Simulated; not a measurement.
Entries from a set of simulations; values are calculated unless marked as measured. Some values are withheld and marked by numbers in brackets.

```cif
data_li
_symmetry_space_group_name_H-M 'P 1'
_symmetry_Int_Tables_number 1
_cell_length_a 3.0224
_cell_length_b 3.0224
_cell_length_c 30.3390
_cell_angle_alpha 90.000
_cell_angle_beta 90.000
_cell_angle_gamma 70.529
_cell_volume 261.30
loop_
_atom_site_label
_atom_site_type_symbol
_atom_site_fract_x
_atom_site_fract_y
_atom_site_fract_z
_atom_site_occupancy
Li1 Li 0.00000 0.00000 0.29665 1
Li2 Li 0.50000 0.50000 0.37799 1
Li3 Li 0.00000 0.00000 0.45933 1
Li4 Li 0.50000 0.50000 0.54067 1
Li5 Li 0.00000 0.00000 0.62201 1
Li6 Li 0.50000 0.50000 0.70335 1
_calc_subject 'How Li(110) screens a field'
_calc_method 'plane-wave DFT, PBE, built-in PAW (and 2 further levels or steps)'
_calc_program 'unnamed code'
_calc_settings_of_one_run 'cutoff 420 eV, 18×18×1 k-mesh, smearing width 0.1 eV, metal Li, face 110, 6 layers'
_calc_cost '8 runs, 3.6 min in all on 2 threads of Arm Neoverse V2, shared host (the runs of this entry)'
_calc_notes 'The program’s warnings: xc potential rough in thin density. The atoms are held at bulk positions with the tabulated experimental lattice constant.'
_calc_work_function '3.26 eV'
_calc_image_plane_upper_face '[1]'
_calc_induced_electrons_on_the_upper_face_over_eps_0e '-1.01'
_calc_equivalent_conductor_thickness_p_eps_0ae '16.7 Å'
_calc_inner_field_over_outer_field '7.7e-4'
```

Fill in the bracketed values.

[1] image plane, upper face (Li(110)): 2.12 Å. The induced charge has its centre 2.12 Å outside the outermost atoms; this is the plane from which a capacitor's gap or an image potential counts.

[Logs are printed without paths, hosts, clocks, repeated set-up lines and the standing remarks that a program may print on its own settings, such as how far it seeks lower states.]

[Hosts, paths, dates, database ids (printed as entryN), source tags and the programs' standing remarks are cut or masked in the printed files.]

[Maps of the electrostatic potential energy from the program leave out the sawtooth potential of an applied field or a dipole correction, so their vacuum need not be flat; planar profiles and work functions include it.]
